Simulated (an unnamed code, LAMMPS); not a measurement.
# Glassy Na2Si4O9 (90 atoms): cost and accuracy of settings, part 2 of 2

One fixed geometry of glassy Na2Si4O9 (90 atoms) is solved on a ladder of settings. A setting counts as converged where the r.m.s. difference of forces stays under 1 % of the r.m.s. force.

unnamed code; Kohn-Sham DFT, PBE, PAW (set soft_2), plane waves.

The cell: 12 Na, 54 O and 24 Si. The quench rate of 10 K/ps is many orders above laboratory rates. The network of bonds at the start is that of the classical potential that made the cell. The Brillouin zone is sampled at Γ only, in a cell whose shortest periodic width is 11 Å.

So far. Step 12 (A changed input): The fault in the input: an enormous U (hamiltonian.hubbard.sites = [{"species": "O", "l": "p", "u_eff": 20.0}]). The fix is to take out hamiltonian.hubbard.sites. Step 13 (Another setting: basis.xc_grid = 4 and …): Forces differ from the reference by 0.015 meV/Å r.m.s., 0.0011 % of their size, well within a tolerance of 1 %.

### Step 15. The reference in detail

With the settings judged, the reference run is read for its physics.

Length of the force by element:

```csv
element,coordination,atoms,mean length of the force (eV/Å),spread,least,most
Na,all,12,0.670,0.208,0.412,1.13
O,all,54,1.98,1.06,0.518,5.49
Si,all,24,2.41,1.04,0.606,4.44
```

Löwdin charges by element (they lack the spilled electrons, 0.064 e an atom on average):

```csv
element,coordination,atoms,mean charge (e),spread,least,most
Na,all,12,0.814,0.0138,0.790,0.837
O,all,54,-0.845,0.0718,-1.02,-0.773
Si,all,24,1.74,0.0444,1.65,1.81
```

States in the cell by windows of 1 eV, zero at the Fermi level; the larger projections on atomic orbitals stand beside the total:

```csv
from (eV),to (eV),total,O p,Si p
-10,-9,11.7,8.2,1.1
-9,-8,18.8,13.8,2.7
-8,-7,27.6,21.4,5.3
-7,-6,11.5,8.9,2.2
-6,-5,30.1,25.3,2.6
-5,-4,56.8,50.2,3.3
-4,-3,54.4,50.0,1.9
-3,-2,49.1,46.2,1.1
-2,-1,23.1,21.5,0.7
-1,0,25.9,24.3,0.8
0,1,1.1,1.0,0.0
1,2,0.0,0.0,0.0
2,3,2.0,0.0,0.1
3,4,0.1,0.0,0.0
4,5,10.9,1.1,1.9
```

The curve was stored every 0.100 eV, coarse against its broadening of 0.08 eV, so these counts are rough.

With fixed occupations the program's Fermi level is the highest filled level; weight inside the gap is the broadening of levels at its edges.

Between -26 and -10 eV lie 194 more states.

The stored curve holds about 504 of the 528 electrons; the rest, give or take the few that broadening carries across the Fermi level, lie in deeper levels below its range.

The levels nearest the highest filled one (over half full), pooled over k-points and spins:

```csv
level less the highest filled one (eV),occupation
-0.427,2
-0.400,2
-0.372,2
-0.230,2
-0.0909,2
0,2
2.87,0
4.12,0
4.32,0
4.43,0
4.64,0
4.87,0
```

Valence density in the bc plane at fractional x = 0.032, with atoms of Na and O and Si within 0.2 Å of it. It is the smooth field of the valence electrons, not physical close to the nuclei.

Values in e/Å³, 13 rows by 16 columns, each cell a mean:
```
 1  0  0  0  0  0  0  0  0  0  0  0  1  1  0  1
 0  0  0  0  0  0  0  0  0  0  0  0  3  4  0  0
 0  0  0  0  0  0  0  0  2  5  1  0  1  1  0  0
 0  0  0  0  0  0  0  0  1  2  1  0  1  0  0  0
 0  0  0  0  0  0  0  1  1  0  0  1  1  0  0  0
 0  0  1  0  0  0  1  5  3  0  0  0  0  0  0  1
 1  0  0  0  0  0  0  1  1  0  0  0  0  0  1  2
 0  0  0  0  0  0  0  2 10  2  0  0  0  0  0  0
 0  0  0  0  0  0  0  1  5  1  0  0  0  0  0  0
 0  0  0  0  0  0  0  0  0  0  0  0  0  0  0  0
 0  0  3  3  0  0  0  0  1  0  0  0  0  0  0  0
 1  0  1  1  0  0  0  0  1  1  0  0  0  0  0  0
 5  1  0  0  0  0  0  0  0  0  0  0  0  0  0  2
```
Columns run along b (10.8 Å), rows up along c (10.8 Å). Atoms in or near the plane, at fractional coordinates: Na at (0.52, 0.39), O at (0.01, 0.02), O at (0.81, 0.87), O at (0.48, 0.57), O at (0.58, 0.78), Si at (0.16, 0.04), Si at (0.09, 0.48), Si at (0.45, 0.71).

Electrostatic potential energy in the bc plane at fractional x = 0.032, with atoms of Na and O and Si within 0.2 Å of it. With pseudopotentials it is smooth inside the atoms' cores, unlike the true potential.

Ten even steps from '_' (-46 eV) to '@' (10 eV), each cell a mean:
```
==++%%##++==**%%@@@@@@@@@@@@@@@@@@@@@@@@@@@@@@@@%%**====**++
@@@@@@%%%%%%%%@@@@@@@@@@@@@@@@@@@@@@@@@@@@@@@@##==++****##%%
@@@@@@@@@@@@@@@@@@@@@@@@@@@@@@@@@@@@@@@@@@@@##::__::**%%%%@@
@@@@@@@@@@@@@@@@@@@@@@@@@@@@@@@@%%**##%%%%##**--..--%%@@@@@@
@@@@@@@@@@@@@@@@@@@@@@%%%%######--__..++==::::++**%%@@@@@@@@
@@@@@@@@@@@@@@@@@@@@%%##==::--++::__..++::____--##@@@@@@@@@@
@@@@@@@@@@@@@@@@@@@@%%++______--****####==....++%%@@@@@@@@@@
@@@@@@@@@@@@@@@@@@@@%%**..____==%%@@@@%%##****++%%@@@@@@@@@@
@@@@@@@@@@@@@@@@@@@@@@%%**==--**%%@@@@@@@@%%##**%%@@@@@@@@@@
@@@@@@@@@@@@@@@@@@@@@@@@%%--..::##@@@@@@@@@@@@%%@@@@@@@@@@@@
%%##****##@@@@@@@@@@@@@@%%--..::##@@@@@@@@@@@@@@@@@@@@@@%%%%
**--____--##@@@@@@@@@@@@@@%%**##@@@@@@@@@@@@@@@@@@@@@@%%++==
**..____..##@@@@@@@@@@@@@@@@%%%%%%%%@@@@@@@@@@@@@@@@@@@@##**
%%==....==##@@@@@@@@@@@@@@%%**::::**%%@@@@@@@@@@@@@@@@@@@@@@
@@%%####%%%%@@@@@@@@@@@@@@%%--____--%%@@@@@@@@@@@@@@@@@@@@@@
@@@@@@@@@@@@@@@@@@@@@@@@@@%%**----**%%@@@@@@@@@@@@@@@@@@@@@@
@@@@@@@@@@@@@@@@@@@@@@@@@@@@%%%%%%%%@@@@@@@@@@@@@@@@@@@@@@@@
@@@@@@@@@@@@@@@@@@@@@@@@@@@@@@@@@@@@@@@@@@@@@@@@@@@@@@@@@@@@
@@@@@@@@##==++%%@@@@@@@@@@@@@@%%%%%%@@@@@@@@@@@@@@@@@@@@@@@@
@@@@@@@@==..::##@@@@@@@@@@@@%%##**##%%@@@@@@@@@@@@@@@@@@@@@@
@@@@@@%%**--==%%@@@@@@@@@@@@%%**--++%%%%@@@@@@@@@@@@@@@@@@@@
%%%%%%++::::++%%@@@@@@@@@@@@%%##**##%%@@@@@@@@@@@@@@@@@@@@@@
::--**::____..**%%@@@@@@@@@@@@%%%%%%@@@@@@@@@@@@@@%%%%%%%%==
__..++::____::##%%@@@@@@@@@@@@@@@@@@@@@@@@@@@@@@%%##******..
```
Columns run along b (10.8 Å; values clipped at the 3rd and 97th percentile), rows up along c (10.8 Å). Atoms in or near the plane, at fractional coordinates: Na at (0.52, 0.39), O at (0.01, 0.02), O at (0.81, 0.87), O at (0.48, 0.57), O at (0.58, 0.78), Si at (0.16, 0.04), Si at (0.09, 0.48), Si at (0.45, 0.71).

Mean Löwdin charges: Na +0.81, O -0.85, Si +1.74 e (they miss 1.1 % of the electrons, so they add up to more than the cell's charge).

### Step 16. Local order

Bonds and neighbours are counted at the geometry of the runs.

Density 2.38 g/cm³, 14.06 Å³ an atom.

g(r), total and by pair (bins of 0.2 Å):

```csv
r (Å),total,O-O,O-Si,O-Na,Si-Si,Si-Na,Na-Na
1.40,0.06,0.00,0.18,0.00,0.00,0.00,0.00
1.60,4.29,0.00,13.40,0.00,0.00,0.00,0.00
1.80,0.20,0.00,0.64,0.00,0.00,0.00,0.00
2.00,0.12,0.00,0.00,0.74,0.00,0.00,0.00
2.20,0.17,0.00,0.00,1.07,0.00,0.00,0.00
2.40,0.54,0.23,0.00,2.88,0.00,0.00,0.00
2.60,2.11,5.49,0.00,0.82,0.00,0.00,0.00
2.80,0.73,1.33,0.00,1.02,0.00,0.88,1.75
3.00,0.74,0.57,0.08,1.38,2.67,0.98,1.53
3.20,0.93,0.61,0.30,0.47,4.68,2.40,2.04
3.40,0.84,0.48,0.80,1.14,0.15,2.82,1.21
3.60,0.93,0.66,1.17,0.78,0.00,2.46,1.08
3.80,0.95,0.65,1.40,0.93,0.00,1.48,0.96
4.00,1.12,0.77,1.97,0.93,0.11,0.77,0.00
4.20,1.16,0.81,1.85,1.15,0.71,0.49,0.00
4.40,0.99,0.86,1.05,1.08,0.99,1.01,1.44
4.60,1.06,1.03,0.64,1.91,1.40,1.08,0.00
4.80,1.12,1.57,0.73,1.21,0.92,0.84,0.61
5.00,1.18,1.67,0.76,1.08,1.41,0.56,1.39
5.20,0.91,1.11,0.82,0.69,1.29,0.52,0.76
```

Bonds by pair of elements; cutoffs follow the first minimum of g(r), held within bounds set by covalent radii, and pairs that aren't listed don't count as bonded:

```csv
pair A-B,cutoff (Å),bonds,mean length (Å),spread (Å),shortest (Å),B about A,A about B
O-Si,2.12,96,1.62,0.051,1.48,1.78,4
O-Na,2.71,39,2.36,0.151,2.00,0.722,3.25
```

The cutoff for O-Na falls short of the minimum of g(r), so counts run low and odd coordinations can be artefacts.

How many atoms have how many bonded neighbours:

```csv
element,mean,2,3,4
Na,3.25,0,9,3
O,2.5,29,23,2
Si,4,0,0,24
```

Oxygen atoms by the number of network formers (Si, P, Ge, B, Al, As, Ga) bound to them:

```csv
network formers bound to O,O atoms,per cent
0,0,0
1,12,22.2
2,42,77.8
```

Network units: each former by its oxygen neighbours and how many of them bridge to another former:

```csv
former,O neighbours,bridging O,atoms
Si,4,2,1
Si,4,3,10
Si,4,4,13
```

Rings of the network by King's shortest-path rule, up to 12 atoms, one path for each pair of neighbours; H, halogens, alkali and alkaline-earth atoms are left out, and the last column divides by all other atoms, bonded or not:

```csv
ring size (atoms),rings,per network atom
8,2,0.026
10,3,0.038
12,9,0.115
```

For some of the pairs, g(r) has its first main peak near 2.6 Å (O-O), 1.6 Å (O-Si), 2.4 Å (O-Na), 3.1 Å (Si-Si) and 3.5 Å (Si-Na). 78 % of the oxygens bridge two formers (Si) and 22 % are non-bridging. The commonest Si unit has 4 oxygens, 4 of them shared with other formers (13 of 24 atoms). Rings of 12 atoms are the most common (64 % of those counted); sizes run from 8 to 12, where the search stops.

A closer look about Na3, one of the 12 Na atoms: 13 atoms, nearest first, numbered in the order of the input, with positions taken from that point.

```csv
atom,x,y,z,distance (Å),bonds,Löwdin charge (e),Fx,Fy,Fz (eV/Å)
Na3,0.00,0.00,0.00,0.00,3,0.79,0.46,0.38,-0.96
O49,0.61,-0.80,1.82,2.08,3,-0.99,-0.22,0.15,0.44
O36,-0.53,-1.11,-1.90,2.26,3,-0.97,-0.55,-0.92,1.93
O44,-2.17,0.95,0.84,2.51,3,-0.81,0.82,-0.46,-0.61
O65,-1.28,1.81,-1.60,2.74,2,-0.81,-2.21,-0.52,1.27
O43,1.30,1.57,-1.83,2.74,3,-0.98,1.80,-0.02,0.79
O50,2.59,-0.83,-0.34,2.74,3,-0.80,-0.08,0.54,-0.31
Si83,-2.30,2.05,-0.40,3.10,4,1.75,-0.23,1.01,0.93
O16,2.42,1.77,0.95,3.15,3,-0.82,0.43,-2.65,0.58
Si89,-0.48,-1.61,2.68,3.16,4,1.70,2.78,0.85,-2.84
Si87,-0.02,1.84,-2.60,3.18,4,1.71,0.79,-3.07,-1.33
Na9,-2.70,-1.37,-1.07,3.21,3,0.82,-0.27,0.00,-0.48
O15,0.74,-3.13,-0.14,3.22,3,-0.78,3.42,1.34,-1.37
```

The column of bonds counts only the pairs O-Si within 2.12 Å, O-Na within 2.71 Å; other neighbours, such as metal atoms beside each other in a compound, aren't counted, and periodic images can show an atom twice.

### Step 17. Summary of results

```yaml
free_energy_per_atom: -709.1652 eV/atom
pressure: 5.017 GPa
r_m_s_force_component: 1.283 eV/Å
spacing_of_highest_filled_and_lowest_empty_level: 2.874 eV
wall_time_of_the_11_dft_runs: 5.9 min
```

**Reading.** No finished run tests a higher cutoff or a denser k-mesh on its own, so convergence there is open. Of the numerical variants, basis.xc_grid = 4 and scf.convergence.dr2_threshold = 1e-09 (0.0011 %), support functions medium (0.042 %) and support functions low (0.046 %) stay within 1 % of the reference; cutoff 300 eV (1.4 %) and cutoff 200 eV (23 %) lie over 1 %. Among the changes of functional, dispersion, potentials or spin set against this reference, functional HSE06 moves the forces most, by 177 meV/Å r.m.s. (14 %). At 90 atoms the fastest of the runs at a preset level, support functions low, takes roughly 6.7 times the time of plane waves (whose run also made extra analyses, so the like-for-like ratio is larger), in 13 SCF cycles against 9. Differences between support functions and plane waves include what basis error the plane-wave run still has. The gap changes by +1.58 eV with HSE06.

The highest filled and lowest empty levels differ by 2.87 eV (at Γ alone); a semilocal functional tends to put such gaps too low. In a disordered cell it changes from sample to sample, and tail or defect levels can set it. 78 % of the oxygens bridge two formers (Si) and 22 % are non-bridging.

Caveats: The force components of 1.3 eV/Å r.m.s. come partly from thermal motion and partly from the difference between the classical potential and DFT. The stress is far from hydrostatic: its diagonal is 3.8, 3.5, 7.8 GPa, compression counted positive. The pressure of 5.0 GPa is that of one thermal frame, in which the classical model's bond lengths enter as well as the volume, without the kinetic term.

Calculation beside experiment:

```csv
quantity,measured,this cell,difference,method of the measurement
nearest Na–O distance,2.425 Å,2.35 Å,-3.1 %,neutron diffraction
nearest Si–Na distance,3.8 Å,3.49 Å,-8.2 %,Na K-edge XAFS
nearest Na–Na distance,3.2 Å,3.2 Å,+0.0 %,Na K-edge XAFS
```

The cell differs from the measured distances by up to 8.2 %. Distances of this cell are positions of the first main peak of g(r), or bond means where the peak is narrow; means over all bonds within a cutoff lie farther out for broad shells. The network comes from the model that made the cell; DFT did not move the atoms, so distances and counts test that model.

Wall times in the study that this comes from, which may hold more runs than are used here (Na2Si4O9, 90 atoms), on shared hosts:

| program | run | level | k-mesh | cutoff | hardware | runs | wall time |
| --- | --- | --- | --- | --- | --- | --- | --- |
| unnamed code | SCF and DOS | PBE | 1×1×1 | 420 eV | 8 threads of Arm Neoverse V2 | 2 | 9.4 to 11 s each |
| unnamed code | SCF and DOS (altered settings) | PBE | 1×1×1 | 200 eV | 8 threads of Arm Neoverse V2 | 1 | 4.3 s |
| unnamed code | SCF and DOS | HSE06 | 1×1×1 | 420 eV | 8 threads of Arm Neoverse V2 | 1 | 2 min |
| unnamed code | SCF and DOS | PBE, low-accuracy support functions | 1×1×1 | 420 eV | 8 threads of Arm Neoverse V2 | 1 | 63 s |
| unnamed code | SCF and DOS | PBE, medium-accuracy support functions | 1×1×1 | 464 eV | 8 threads of Arm Neoverse V2 | 1 | 68 s |
| unnamed code | SCF and DOS (altered settings) | PBE | 1×1×1 | 300 eV | 8 threads of Arm Neoverse V2 | 1 | 5.6 s |
| unnamed code | SCF and DOS | PBEsol | 1×1×1 | 420 eV | 8 threads of Arm Neoverse V2 | 1 | 8.8 s |
| unnamed code | SCF and DOS | PBE | 1×1×1 | 1240 eV | 8 threads of Arm Neoverse V2 | 1 | 40 s |
| unnamed code | SCF and DOS | r2SCAN | 1×1×1 | 500 eV | 8 threads of Arm Neoverse V2 | 1 | 19 s |
| unnamed code | SCF (altered settings) | PBE+U | 1×1×1 | 420 eV | 8 threads of Arm Neoverse V2 | 1 | 7.1 s |

[Logs are printed without paths, hosts, clocks, repeated set-up lines and the standing remarks that a program may print on its own settings, such as how far it seeks lower states.]

[Hosts, paths, dates, database ids (printed as entryN), source tags and the programs' standing remarks are cut or masked in the printed files.]
